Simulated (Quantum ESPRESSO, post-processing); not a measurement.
# In2Te2, 1 layer: a series in the field along the normal, part 4 of 4

Aim: how the results for In2Te2, 1 layer change with the field along the normal.

Quantum ESPRESSO 7.5; plane-wave DFT, PBE, GBRV ultrasoft pseudopotentials.

So far. Step 2 (Relaxing cell and ions of the reference):  The last row is no step: it is a fresh SCF in the final cell with a new plane-wave basis, +1 meV from the row before. Step 5 (Band structure, 0 V/Å): Along this path the valence top lies between K and Γ and the conduction bottom at Γ.

## Step 7: Ground state, 0.4 V/Å

m9.scf.in reads:

```
&control
  prefix = 'm9.scf'
  outdir = './out'
  pseudo_dir = './pseudo'
  calculation = 'scf'
  tprnfor = .true.
  tefield = .true.
  dipfield = .true.
/
&system
  ibrav = 0
  nat = 4
  ntyp = 2
  ecutwfc = 40
  ecutrho = 200
  occupations = 'smearing'
  smearing = 'fd'
  degauss = 0.002
  edir = 3
  emaxpos = 0.97
  eopreg = 0.04
  eamp = 0.00777876
  nbnd = 25
/
&electrons
  conv_thr = 1e-09
  mixing_beta = 0.4
  electron_maxstep = 120
  mixing_mode = 'plain'
  startingpot = 'file'
/
ATOMIC_SPECIES
  Te  127.6000  te_pbe_v1.uspp.F.UPF
  In  114.8180  in_pbe_v1.4.uspp.F.UPF
CELL_PARAMETERS angstrom
  4.31414513400000 0.00000000000000 0.00000000000000
  -2.15707256700000 3.73615928200000 0.00000000000000
  0.00000000000000 0.00000000000000 22.29933350300000
ATOMIC_POSITIONS crystal
  Te  0.333333333300 0.666666666700 0.374384776300
  In  0.000000000000 0.000000000000 0.437494198400
  In  0.000000000000 0.000000000000 0.562505801600
  Te  0.333333333300 0.666666666700 0.625615223700
K_POINTS automatic
  6 6 1 0 0 0
```

Launch:

```
cp -r out/m0.scf.save out/m9.scf.save
OMP_NUM_THREADS=1 mpirun -n 4 pw.x -nk 2 -in m9.scf.in > m9.scf.out
```

The program printed:

```text
[banner, memory and clock lines left out]
Program PWSCF v.7.5 starts
[...]
number of electrons       =        38.00
     number of Kohn-Sham states=           25
     kinetic-energy cutoff     =      40.0000  Ry
     charge density cutoff     =     200.0000  Ry
[...]
number of k points=    20  Fermi-Dirac smearing, width (Ry)=  0.0020
[...]
Dense  grid:   115977 G-vectors     FFT dimensions: (  40,  40, 192)
[...]
The initial density is read from file :
[...]
negative rho (up, down):  1.135E-04 0.000E+00
[...]
Starting wfcs are   26 randomized atomic wfcs
[...]
negative rho (up, down):  9.512E-05 0.000E+00
[...]
estimated scf accuracy    <       0.41311105 Ry
[...]
negative rho (up, down):  6.158E-05 0.000E+00
[...]
estimated scf accuracy    <      22.34535573 Ry
[...]
negative rho (up, down):  6.181E-05 0.000E+00
[...]
estimated scf accuracy    <       0.06327418 Ry
[...]
negative rho (up, down):  6.401E-05 0.000E+00
[...]
estimated scf accuracy    <       0.03470651 Ry
[...]
negative rho (up, down):  6.652E-05 0.000E+00
[...]
estimated scf accuracy    <       0.02130263 Ry
[...]
negative rho (up, down):  7.213E-05 0.000E+00
[...]
estimated scf accuracy    <       0.01315060 Ry
[...]
negative rho (up, down):  7.759E-05 0.000E+00
[...]
estimated scf accuracy    <       0.00473925 Ry
[...]
negative rho (up, down):  8.756E-05 0.000E+00
[...]
estimated scf accuracy    <       0.00189353 Ry
[...]
negative rho (up, down):  1.031E-04 0.000E+00
[...]
estimated scf accuracy    <       0.00059026 Ry
[...]
negative rho (up, down):  1.104E-04 0.000E+00
[...]
estimated scf accuracy    <       0.00002489 Ry
[...]
negative rho (up, down):  1.096E-04 0.000E+00
[...]
estimated scf accuracy    <       0.00000170 Ry
[...]
negative rho (up, down):  1.098E-04 0.000E+00
[...]
estimated scf accuracy    <       0.00000027 Ry
[...]
negative rho (up, down):  1.099E-04 0.000E+00
[...]
estimated scf accuracy    <       0.00000022 Ry
[...]
negative rho (up, down):  1.099E-04 0.000E+00
[...]
estimated scf accuracy    <       0.00000022 Ry
[...]
negative rho (up, down):  1.096E-04 0.000E+00
[...]
estimated scf accuracy    <       0.00000020 Ry
[...]
negative rho (up, down):  1.099E-04 0.000E+00
[...]
estimated scf accuracy    <          5.8E-09 Ry
[...]
negative rho (up, down):  1.099E-04 0.000E+00
[...]
estimated scf accuracy    <       0.00000002 Ry
[...]
negative rho (up, down):  1.099E-04 0.000E+00
[...]
estimated scf accuracy    <          1.5E-09 Ry
[...]
negative rho (up, down):  1.099E-04 0.000E+00
[...]
Computed dipole along edir(3) :
        Dipole                0.5337 Ry au,          1.3566 Debye
        Dipole field          0.0028 Ry au,
        E field amplitude [Ha a.u.]:  7.7788E-03
        Potential amp.        0.4056 Ry
        Total length         40.4540 bohr
[...]
the Fermi energy is    -0.2297 ev
!    total energy              =    -320.05236683 Ry
     estimated scf accuracy    <          4.9E-10 Ry
     smearing contrib. (-TS)   =      -0.00000000 Ry
     internal energy E=F+TS    =    -320.05236683 Ry
[...]
one-electron contribution =   -1163.60229474 Ry
     hartree contribution      =     596.16475684 Ry
     xc contribution           =    -104.41510219 Ry
     ewald contribution        =     351.80710105 Ry
     electric field correction =      -0.00682779 Ry
     convergence has been achieved in  19 iterations
     negative rho (up, down):  1.099E-04 0.000E+00
[...]
Total force =     0.007236     Total SCF correction =     0.000190
[...]
```

Wall time 29 s (4 MPI ranks of AMD EPYC 9B45 (Zen 5), shared host); peak memory 0.66 GiB.

Numbers from this step:

```
free energy                          : -4354.5343 eV
Fermi energy                         : -0.2297 eV
dipole along the normal              : 0.2824 e·Å
valence top, on the run's zero       : -1.234 eV
conduction bottom, on the run's zero : 0.3806 eV
gap by band count                    : 1.615 eV
```

## Step 8: Self-consistent run, -0.4 V/Å

m10.scf.in is the input of step 7 with these lines changed:

```diff
@@ -1,3 +1,3 @@
 &control
-  prefix = 'm9.scf'
+  prefix = 'm10.scf'
   outdir = './out'
@@ -21,3 +21,3 @@
   eopreg = 0.04
-  eamp = 0.00777876
+  eamp = -0.00777876
   nbnd = 25
```

Launch:

```
cp -r out/m0.scf.save out/m10.scf.save
OMP_NUM_THREADS=1 mpirun -n 4 pw.x -nk 2 -in m10.scf.in > m10.scf.out
```

The program printed:

```text
[banner, memory and clock lines left out]
Program PWSCF v.7.5 starts
[...]
number of electrons       =        38.00
     number of Kohn-Sham states=           25
     kinetic-energy cutoff     =      40.0000  Ry
     charge density cutoff     =     200.0000  Ry
[...]
number of k points=    20  Fermi-Dirac smearing, width (Ry)=  0.0020
[...]
Dense  grid:   115977 G-vectors     FFT dimensions: (  40,  40, 192)
[...]
The initial density is read from file :
[...]
negative rho (up, down):  1.135E-04 0.000E+00
[...]
Starting wfcs are   26 randomized atomic wfcs
[...]
negative rho (up, down):  9.585E-05 0.000E+00
[...]
estimated scf accuracy    <       0.41325221 Ry
[...]
negative rho (up, down):  6.142E-05 0.000E+00
[...]
estimated scf accuracy    <      22.36934548 Ry
[...]
negative rho (up, down):  6.159E-05 0.000E+00
[...]
estimated scf accuracy    <       0.06323619 Ry
[...]
negative rho (up, down):  6.371E-05 0.000E+00
[...]
estimated scf accuracy    <       0.03470695 Ry
[...]
negative rho (up, down):  6.613E-05 0.000E+00
[...]
estimated scf accuracy    <       0.02132129 Ry
[...]
negative rho (up, down):  7.175E-05 0.000E+00
[...]
estimated scf accuracy    <       0.01315900 Ry
[...]
negative rho (up, down):  7.736E-05 0.000E+00
[...]
estimated scf accuracy    <       0.00469552 Ry
[...]
negative rho (up, down):  8.841E-05 0.000E+00
[...]
estimated scf accuracy    <       0.00185455 Ry
[...]
negative rho (up, down):  1.036E-04 0.000E+00
[...]
estimated scf accuracy    <       0.00049807 Ry
[...]
negative rho (up, down):  1.107E-04 0.000E+00
[...]
estimated scf accuracy    <       0.00001840 Ry
[...]
negative rho (up, down):  1.097E-04 0.000E+00
[...]
estimated scf accuracy    <       0.00000210 Ry
[...]
negative rho (up, down):  1.099E-04 0.000E+00
[...]
estimated scf accuracy    <       0.00000025 Ry
[...]
negative rho (up, down):  1.101E-04 0.000E+00
[...]
estimated scf accuracy    <       0.00000017 Ry
[...]
negative rho (up, down):  1.101E-04 0.000E+00
[...]
estimated scf accuracy    <       0.00000008 Ry
[...]
negative rho (up, down):  1.100E-04 0.000E+00
[...]
estimated scf accuracy    <       0.00000001 Ry
[...]
negative rho (up, down):  1.100E-04 0.000E+00
[...]
estimated scf accuracy    <          9.1E-09 Ry
[...]
negative rho (up, down):  1.100E-04 0.000E+00
[...]
Computed dipole along edir(3) :
        Dipole               -0.5338 Ry au,         -1.3568 Debye
        Dipole field         -0.0028 Ry au,
        E field amplitude [Ha a.u.]: -7.7788E-03
        Potential amp.       -0.4056 Ry
        Total length         40.4540 bohr
[...]
the Fermi energy is    -0.4314 ev
!    total energy              =    -320.05236675 Ry
     estimated scf accuracy    <          8.0E-10 Ry
     smearing contrib. (-TS)   =      -0.00000000 Ry
     internal energy E=F+TS    =    -320.05236675 Ry
[...]
one-electron contribution =   -1163.60248920 Ry
     hartree contribution      =     596.16496235 Ry
     xc contribution           =    -104.41511236 Ry
     ewald contribution        =     351.80710105 Ry
     electric field correction =      -0.00682859 Ry
     convergence has been achieved in  17 iterations
     negative rho (up, down):  1.100E-04 0.000E+00
[...]
Total force =     0.007241     Total SCF correction =     0.000113
[...]
```

The job ended after 26 s (4 MPI ranks; peak memory 0.62 GiB).

Read from the output:

| Quantity | Value |
| --- | --- |
| Fermi energy | -0.4314 eV |
| dipole along the normal | -0.2825 e·Å |
| valence top, on the run's zero | -1.349 eV |
| conduction bottom, on the run's zero | 0.2656 eV |

## Step 9: The series side by side

The series in one table, energies over the lowest:

| the field along the normal | dipole (e Å) | gap along the path (eV) | upper vacuum line at the top atoms, over the zero (eV) | lower vacuum line at the bottom atoms, over the zero (eV) | energy (eV) |
| --- | --- | --- | --- | --- | --- |
| -0.4 V/Å | -0.2825 | 1.593 | 5.953 | 5.024 | 0.0000 |
| -0.3 V/Å | -0.2118 | 1.595 | 5.829 | 5.134 | 0.0247 |
| -0.2 V/Å | -0.1411 | 1.596 | 5.708 | 5.245 | 0.0424 |
| -0.1 V/Å | -0.07052 | 1.597 | 5.589 | 5.358 | 0.0529 |
| -0.05 V/Å | -0.03525 | 1.597 | 5.531 | 5.415 | 0.0556 |
| 0 V/Å | 2.082e-05 | 1.597 | 5.473 | 5.473 | 0.0565 |
| 0.05 V/Å | 0.03527 | 1.597 | 5.415 | 5.531 | 0.0556 |
| 0.1 V/Å | 0.07052 | 1.597 | 5.358 | 5.589 | 0.0529 |
| 0.2 V/Å | 0.1411 | 1.596 | 5.245 | 5.708 | 0.0424 |
| 0.3 V/Å | 0.2118 | 1.595 | 5.134 | 5.83 | 0.0247 |
| 0.4 V/Å | 0.2824 | 1.593 | 5.024 | 5.953 | 0.0000 |

## Step 10: A check by hand

4πα/A = 180.95 × 0.7052 e Å²/V / 16.118 Å² = 7.92 Å.

In linear response the energy changes by −(p₀ + p)E/2: at 0.2 V/Å, −(0.0000 + 0.1411) × 0.2/2 = -0.0141 eV; the runs give -0.0141 eV.

## Step 11: Outcome

```
4πα/A from the weak fields                                                       : 7.92 Å
gap along the path, at -0.4 V/Å and at 0.4 V/Å                                   : 1.59, 1.59 eV
upper vacuum line at the top atoms, over the zero, at -0.4 V/Å and at 0.4 V/Å    : 5.95, 5.02 eV
lower vacuum line at the bottom atoms, over the zero, at -0.4 V/Å and at 0.4 V/Å : 5.02, 5.95 eV
```

What this shows: The series holds 11 members; 4πα/A from the weak fields: 7.92 Å (PBE, GBRV ultrasoft). The strongest fields leave the weak-field line by 0.2 % of the induced dipole. From -0.4 V/Å to 0.4 V/Å the gap along the path stays within 0.004 eV. From -0.4 V/Å to 0.4 V/Å the upper vacuum line at the top atoms, over the zero falls from 5.95 to 5.02 eV. From -0.4 V/Å to 0.4 V/Å the lower vacuum line at the bottom atoms, over the zero rises from 5.02 to 5.95 eV. Ions are held; semilocal gaps are too small; in strong fields empty levels can belong to the vacuum.

[Logs are printed without paths, hosts, clocks, repeated set-up lines and the standing remarks that a program may print on its own settings, such as how far it seeks lower states.]

[Hosts, paths, dates, database ids (printed as entryN), source tags and the programs' standing remarks are cut or masked in the printed files.]

[Maps of the electrostatic potential energy from the unnamed code leave out the sawtooth potential of an applied field or a dipole correction, so their vacuum need not be flat; planar profiles and work functions include it.]
